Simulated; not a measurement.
## Magnetic state of 1 ML Fe on Ru(0001), hcp site, 2 substrate layers from several starts

Aim: find out whether 1 ML Fe on Ru(0001), hcp site, 2 substrate layers carries moments, and which collinear order costs least.

Method: PBE; plane-wave spin-polarised DFT, collinear, PAW, relaxation of atoms; PAW set soft_1.

This is a report of a sequence of runs, with most program output left out.

**1. Starting point**

The cell holds 3 atoms: 2 Ru and 1 Fe. Its edges and angles: a = 2.706 Å, b = 2.706 Å, c = 18.235 Å, α = 90.0°, β = 90.0°, γ = 120.0°. pseudomorphic film on the measured substrate lattice, hard-sphere layer spacings, unrelaxed, 14 A of vacuum. Vacuum lies along c.

**2. Coarse relaxation**

The free atoms are relaxed at fixed cell.

Contents of input.yaml:

```yaml
crystal:
  lattice:
    - [2.7058, 0.0, 0.0]
    - [-1.3529, 2.343292, 0.0]
    - [0.0, 0.0, 18.235418]
  atoms:
    - { symbol: Ru, position: [0.0, 0.0, 0.383868] }
    - { symbol: Ru, position: [0.666667, 0.333333, 0.501275] }
    - { symbol: Fe, position: [0.0, 0.0, 0.616132], spin: 2.8 }
magnetization:
  spin_polarized: true
kpoints:
  mp_grid: { grid: [12, 12, 1] }
hamiltonian:
  xc: pbe
  pseudopotentials: { kind: paw, paw: { folder: soft_1 } }
scf:
  occupations: { method: fermi_dirac, width: 0.1 }
  lower_state_search: "off"
relax:
  adjacent_minimum: "off"
  f_tol: 0.05
  max_steps: 40
```

Launch:

```console
$ dft run input.yaml --threads 4 --pin off --max-ram 8192MiB --backend cpu --events-out ev --progress --plain --runs-dir out
```

Wall time 13 s (4 threads of Arm Neoverse V1, shared host); peak memory 0.44 GiB.

Step by step:

| step | energy less that of the first step (eV) | largest force component (eV/Å) |
| --- | --- | --- |
| 1 | 0.0000 | 0.8469 |
| 2 | -0.0248 | 0.6975 |
| 3 | -0.0439 | 0.0790 |
| 4 | -0.0441 | 0.0214 |

The run keeps the 6 symmetry operations that it works with, so distortions that break them were not tested.

The atoms that moved most (Å):

| atom | dx | dy | dz | length |
| --- | --- | --- | --- | --- |
| Ru1 | 0.000 | 0.000 | 0.069 | 0.069 |
| Fe3 | 0.000 | 0.000 | -0.052 | 0.052 |
| Ru2 | 0.000 | 0.000 | -0.017 | 0.017 |

Final coordinates:

```
Ru Fe
1.0
     2.70580    0.00000    0.00000
    -1.35290    2.34329    0.00000
     0.00000    0.00000   18.23542
Ru Fe
2 1
Direct
  0.00000 0.00000 0.38767
  0.66667 0.33333 0.50034
  0.00000 0.00000 0.61327
```

The relaxation ends 15 meV an atom lower, with a largest force component of 0.021 eV/Å.

**3. Relaxing the structure**

Starting from the last geometry, the atoms are relaxed further.

input.yaml, the sections that differ from step 2:

```yaml
crystal:
  lattice:
    - [2.70580027, 0.0, 0.0]
    - [-1.35290013, 2.34329177, 0.0]
    - [0.0, 0.0, 18.235418]
  atoms:
    - { symbol: Ru, position: [0.0, 0.0, 0.38767421] }
    - { symbol: Ru, position: [0.66666667, 0.33333333, 0.50033545] }
    - { symbol: Fe, position: [0.0, 0.0, 0.61326533], spin: 2.8 }
kpoints:
  mp_grid: { grid: [18, 18, 1] }
relax:
  adjacent_minimum: "off"
  f_tol: 0.01
  max_steps: 60
# magnetization, hamiltonian, scf: as in step 2
```

Wall time 13 s (4 threads); peak memory 0.51 GiB; 52 s of CPU time.

Hardly anything moved in the relaxation; the energy changed by under 0.2 meV an atom.

**4. Run 1 (ferro +)**

A self-consistent run from these starting moments shows which magnetic state they lead to.

All moments start parallel, the simplest order.

input.yaml, the sections that differ from step 3:

```yaml
crystal:
  lattice:
    - [2.70580027, 0.0, 0.0]
    - [-1.35290013, 2.34329177, 0.0]
    - [0.0, 0.0, 18.235418]
  atoms:
    - { symbol: Ru, position: [0.0, 0.0, 0.38772512] }
    - { symbol: Ru, position: [0.66666667, 0.33333333, 0.50030536] }
    - { symbol: Fe, position: [0.0, 0.0, 0.61324452], spin: 2.8 }
scf:
  occupations: { method: fermi_dirac, width: 0.1 }
checkpoint:
  write: ground.run
  compress: false
  write_wavefunctions: false
  write_every: 100000
# magnetization, kpoints, hamiltonian: as in step 3
# relax: removed
```

The job ended after 9.1 s (4 threads; peak memory 0.49 GiB).

Site moment by atom:

| atom | site moment (μB) |
| --- | --- |
| Ru1 | -0.21 |
| Ru2 | -0.15 |
| Fe3 | 2.66 |

The run ends ferromagnetic, with moments up to 2.66 μB.

**5. Start 2: antiferro q=(0,1/2,0) +−**

Wavevectors q are in fractions of the reciprocal vectors of the first cell as typed.

Opposed moments come next; the k mesh has the same density, so that energies compare.

The cell is doubled to 6 atoms to hold this order.

input.yaml, the sections that differ from step 4:

```yaml
crystal:
  lattice:
    - [2.70580027, 0.0, 0.0]
    - [-2.70580026, 4.68658354, 0.0]
    - [0.0, 0.0, 18.235418]
  atoms:
    - { symbol: Ru, position: [0.0, 0.0, 0.38772512] }
    - { symbol: Ru, position: [0.0, 0.5, 0.38772512] }
    - { symbol: Ru, position: [0.66666667, 0.166666665, 0.50030536] }
    - { symbol: Ru, position: [0.66666667, 0.666666665, 0.50030536] }
    - { symbol: Fe, position: [0.0, 0.0, 0.61324452], spin: 2.8 }
    - { symbol: Fe, position: [0.0, 0.5, 0.61324452], spin: -2.8 }
kpoints:
  mp_grid: { grid: [18, 9, 1] }
output:
  write_density: true
  write_potential: true
  elf: true
  volumetric_format: npy
# magnetization, hamiltonian, scf, checkpoint: as in step 4
```

The job ended after 40 s (4 threads; peak memory 1.5 GiB; 2.6 min of CPU time).

Site moment by atom:

| atom | site moment (μB) |
| --- | --- |
| Ru1 | 0.07 |
| Ru2 | -0.07 |
| Ru3 | -0.01 |
| Ru4 | 0.01 |
| Fe5 | 2.58 |
| Fe6 | -2.58 |

The run ends antiferromagnetic, with moments up to 2.58 μB, 23.5 meV an atom below the first run in free energy.

**6. Energies of the orders**

Lowest of the starts tried; no proof of the ground state. Ranking, by row:

| typed order | final state | order kept | energy over the lowest (meV an atom) | energy (meV a magnetic atom) | largest moment (μB) | net moment (μB a cell) | atoms |
| --- | --- | --- | --- | --- | --- | --- | --- |
| antiferro q=(0,1/2,0) +- | antiferromagnetic | yes | 0 | 0 | 2.583 | 0 | 6 |
| ferro + | ferromagnetic | yes | 23.48 | 70.45 | 2.659 | 2.269 | 3 |

**7. Outcome**

- lowest state found: antiferromagnetic (typed antiferro q=(0,1/2,0) +−)
- largest site moment in that state: 2.58 μB
- net moment a cell in that state: 0 μB
- next state: ferromagnetic, 70.4 meV a magnetic atom higher

What this shows: Of the runs that finished, the antiferromagnetic state from the start «antiferro q=(0,1/2,0) +−» lies lowest, with moments up to 2.58 μB, 70 meV a magnetic atom below the next, a ferromagnetic state. The moments on Fe change by no more than 3 % between the orders, so they keep their size. A coupling run on the lowest state with moments reads a negative rotation (-63 meV a cell at q = (0.38, -0.38, 0.00) of its cell, a point of a coarse mesh), so another order, collinear or not, may lie lower; for orders in the ranking the self-consistent energies outweigh this reading. These are free energies at a smearing of 0.1 eV; extrapolated to zero width the step to the next state is 84.5 meV a magnetic atom.

What this leaves open: Only free energies at a smearing of 0.1 eV are compared; with states at the Fermi level the differences shift at zero width. Only 2 distinct collinear end states were compared; further patterns, canted and longer-period orders are not in the ranking.

[Logs and program files are shortened in this print: banners, set-up blocks, solver, clock and traceback lines can be left out without a mark of their own.]

[Logs are printed without paths, hosts, clocks, repeated set-up lines and the standing remarks that a program may print on its own settings, such as how far it seeks lower states.]

[Hosts, paths, dates, database ids (printed as entryN), source tags and the programs' standing remarks are cut or masked in the printed files.]

[Where a cell is said to come from a database of computed structures, the database is the Materials Project.]
